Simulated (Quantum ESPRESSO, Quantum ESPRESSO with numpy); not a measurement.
# Band extrema and thermoelectric coefficients of AlIn3As4 (ordered alloy, x = 0.75, cubic ordering, run in its primitive cell, cell built by hand), part 7 of 7

Wanted: the gap, valleys, effective masses and constant-relaxation-time transport of AlIn3As4 (ordered alloy, x = 0.75, cubic ordering, run in its primitive cell, cell built by hand).

Quantum ESPRESSO 7.5; DFT PBEsol, scalar-relativistic, plane waves, GBRV ultrasoft pseudopotentials.

So far. Step 6 (Bands along a path): On this path the gap is direct, 0.21 eV, with the valence top at Γ and the conduction bottom at Γ. Step 7 (Effective masses): The refined gap is 0.207 eV, within a few meV of the value on the ground-state mesh. The valence top is threefold here, which spin–orbit coupling would split.

The structure was built from a prototype and need not be the compound's stable phase.

## 8. Boltzmann transport at constant relaxation time (continued)

Rigid bands, constant relaxation time; rows that the mesh does not resolve are left out; x, y and z agree. Transport, by row:

```csv
T (K),"doping (cm^-3, + holes)",mu - E_VBM (eV),S x (uV/K),sigma/tau x (1/(Ω m s)),kappa_e/tau x (W/(m K s)),S² sigma/tau x (W/(m K² s)),"R_H, B along z (cm³/C)",Lorenz number (1e-8 V²/K²),conductivity mass (m_e),minority/majority carriers,mean S with tau ~ 1/DOS (uV/K)
300,-1.00e21,1.458,-26.2,1.04e20,7.59e14,7.15e10,-0.00586,2.44,0.271,1.90e-26,-5.8
300,-3.00e20,1.246,-38.9,3.65e19,2.99e14,5.54e10,-0.0206,2.73,0.232,2.30e-22,24.9
300,-1.00e20,1.031,-27.2,1.67e19,1.29e14,1.24e10,-0.0595,2.57,0.168,2.70e-18,5.4
300,1.00e17,0.156,-104.7,2.72e16,2.12e12,2.98e8,-85.9,26,-,0.28,-354.8
300,1.00e18,0.1047,510.6,5.25e16,1.31e12,1.37e10,3.13,8.33,0.539,0.0056,-396.7
300,3.00e18,0.0762,471.7,1.49e17,1.10e12,3.32e10,2.29,2.47,0.567,6.20e-4,-31.8
300,1.00e19,0.0442,374.9,4.94e17,2.56e12,6.94e10,0.731,1.73,0.57,5.40e-5,277.3
300,3.00e19,0.0132,281.3,1.48e18,7.55e12,1.17e11,0.242,1.7,0.57,5.50e-6,248.9
300,1.00e20,-0.0277,179.9,4.95e18,2.74e13,1.60e11,0.0705,1.85,0.569,3.40e-7,156.9
300,3.00e20,-0.0871,101.1,1.48e19,1.01e14,1.52e11,0.023,2.26,0.57,1.10e-8,64.5
300,1.00e21,-0.2005,64.5,5.00e19,3.51e14,2.08e11,0.00636,2.34,0.564,4.20e-11,39
600,-3.00e20,1.224,-72.8,3.70e19,6.20e14,1.96e11,-0.0203,2.8,0.229,2.90e-11,38.8
600,-1.00e20,1.008,-38.8,1.68e19,2.93e14,2.54e10,-0.0617,2.9,0.167,5.70e-9,24.9
600,-3.00e19,0.6925,-41.3,8.33e18,1.19e14,1.42e10,-0.21,2.39,0.101,8.50e-6,-16.5
600,1.00e18,0.2294,-69.4,5.49e17,3.83e13,2.64e9,-4.27,11.6,-,0.49,-167
600,3.00e18,0.1981,57.7,4.62e17,4.75e13,1.54e9,-3.64,17.1,-,0.17,-201.6
600,1.00e19,0.1434,315.5,6.21e17,4.18e13,6.18e10,-0.435,11.2,0.465,0.023,-255.1
600,3.00e19,0.0855,347.2,1.53e18,3.25e13,1.84e11,0.164,3.54,0.554,0.0028,-198.4
600,1.00e20,0.0159,265.5,4.97e18,6.50e13,3.50e11,0.0659,2.18,0.567,2.20e-4,83.9
600,3.00e20,-0.0623,183.1,1.49e19,1.93e14,4.99e11,0.022,2.16,0.568,1.60e-5,121.2
600,1.00e21,-0.1883,110.3,5.03e19,6.41e14,6.12e11,0.00628,2.12,0.56,4.30e-7,76.1
900,-1.00e20,0.9719,-67,1.68e19,4.90e14,7.54e10,-0.0636,3.25,0.168,1.10e-5,34.3
900,-3.00e19,0.6741,-63.5,8.07e18,1.77e14,3.26e10,-0.214,2.44,0.105,0.0017,-17.6
900,1.00e19,0.2509,80.3,1.50e18,1.87e14,9.64e9,-0.967,13.9,-,0.18,-157.8
900,3.00e19,0.1767,272.6,1.97e18,1.75e14,1.46e11,-0.17,9.88,-,0.032,-212.5
900,1.00e20,0.0797,303.4,5.14e18,1.45e14,4.73e11,0.0465,3.14,0.551,0.0032,-148.5
900,3.00e20,-0.0219,231.3,1.50e19,2.78e14,8.03e11,0.0207,2.06,0.564,3.00e-4,63.3
900,1.00e21,-0.1684,144.3,5.02e19,8.67e14,1.04e12,0.00615,1.92,0.562,1.40e-5,97.1
```

Mean of the diagonal. Table of Seebeck coefficient by p-type doping:

| p-type doping (cm^-3) | 300 K (μV/K) | 600 K (μV/K) | 900 K (μV/K) |
| --- | --- | --- | --- |
| 1.0e17 | -105 | - | - |
| 1.0e18 | 511 | -69.4 | - |
| 3.0e18 | 472 | 57.7 | - |
| 1.0e19 | 375 | 316 | 80.3 |
| 3.0e19 | 281 | 347 | 273 |
| 1.0e20 | 180 | 266 | 303 |
| 3.0e20 | 101 | 183 | 231 |
| 1.0e21 | 64.5 | 110 | 144 |

The density of states has structure finer than the step of the table below, so its rows give means over 0.1 eV, whole bins alone (the curve runs from -1.5 to 1.7 eV). Peaks (eV: height): -1.20: 7.18, -0.96: 6.28, -0.62: 6.84.

Density of states against energy, zero at the valence-band maximum; means over each step:

```
energy (eV)  density of states (states/eV/cell)
       -1.4                                4.87
       -1.3                                4.81
       -1.2                                6.28
       -1.1                                6.14
       -1.0                                5.53
       -0.9                                4.21
       -0.8                                3.87
       -0.7                                4.71
       -0.6                                4.68
       -0.5                                2.58
       -0.4                                2.23
       -0.3                                2.16
       -0.2                                1.82
       -0.1                               0.915
        0.0                               0.303
        0.1                                   0
        0.2                             0.00115
        0.3                             0.00585
        0.4                             0.00905
        0.5                              0.0141
        0.6                              0.0223
        0.7                              0.0230
        0.8                              0.0368
        0.9                              0.0471
        1.0                              0.0603
        1.1                               0.130
        1.2                               0.262
        1.3                               0.621
        1.4                               0.802
        1.5                                1.05
        1.6                                1.68
```

The hot, lightly doped rows show conduction by both carriers. Its onset is set by the gap, which a semilocal level does not get right.

Settings: bands on 8×8×8 points, 274 star functions (5 a point), sums on 55×55×55; no shift of the gap.

The thermal density-of-states mass of electrons, 0.052 mₑ, differs from 0.017 mₑ from the curvature and the valley count: the sum on the mesh is rough for so light a band.

## 9. Summary of results

```
gap                                                      : 0.207 eV, direct
valence-band maximum                                     : Γ
conduction-band minimum                                  : Γ
electron masses (mₑ)                                     : 0.0168, 0.0168, 0.0168
hole masses along [100], from the top branch down (mₑ)   : 0.554, 0.554, 0.0167
hole masses along [111], from the top branch down (mₑ)   : 1.49, 1.49, 0.0161
Seebeck coefficient at 300 K, p-type 1e19 cm⁻³ (x, y, z) : 375, 375, 375 µV/K
```

AlIn3As4 (ordered alloy, x = 0.75, cubic ordering, run in its primitive cell, cell built by hand) has a direct gap of 0.21 eV at this level, from Γ to Γ, with conductivity masses of 0.017 mₑ (from the curvature) for electrons and 0.54 mₑ (thermal average) for holes. The conduction valley is nearly isotropic. It turns non-parabolic quickly (4.2 per eV), so the mass rises with filling. The valence top is 3-fold degenerate, so holes have several branches whose masses depend on direction. Spin–orbit coupling, left out here, would split a branch off, which lowers the hole density of states and the p-type Seebeck coefficient. At 1e20 cm⁻³ and 300 K the power factor over τ is larger for holes, by a factor of 13; equal relaxation times are assumed, which favours heavy bands. At low doping and high temperature, carriers excited across this gap cut the Seebeck coefficient and raise the Lorenz number. In a two-band k·p picture mₑ/m* = 1 + E_P/E_g, which gives a Kane energy of 12 eV: the mass scales with the gap, so a level that opens the gap makes the electrons heavier. Semilocal functionals usually give gaps that are too small, and light masses that are too light along with them. Spin–orbit coupling is left out, which can shift and split bands of the heavier elements. One small ordered cell stands for the alloy; a random alloy has other splittings and another bowing.

Wall times in the study that this comes from, which may hold more runs than are used here (Quantum ESPRESSO's pw.x, PBEsol, AlIn3As4, 8 atoms, cutoff 40 Ry), all on 4 MPI ranks of Arm Neoverse V1, shared host:

| run | k-mesh | dense mesh | runs | wall time |
| --- | --- | --- | --- | --- |
| SCF | 4×4×4 | – | 1 | 22 s |
| cell relaxation | 6×6×6 | – | 1 | 5.6 min |
| SCF | 6×6×6 | – | 1 | 49 s |
| states at fixed density | 8×8×8 | 8×8×8 | 1 | 57 s |
| bands at fixed density | – | – | 2 | 91 s to 4.6 min each |

Each time is that of one step. Some steps read the files of earlier runs, which need not all be listed here.

[Launcher and loader lines and one remark on files are left out of these logs.]

[Logs are printed without paths, hosts, clocks, repeated set-up lines and the standing remarks that a program may print on its own settings, such as how far it seeks lower states.]

[Hosts, paths, dates, database ids (printed as entryN), source tags and the programs' standing remarks are cut or masked in the printed files.]
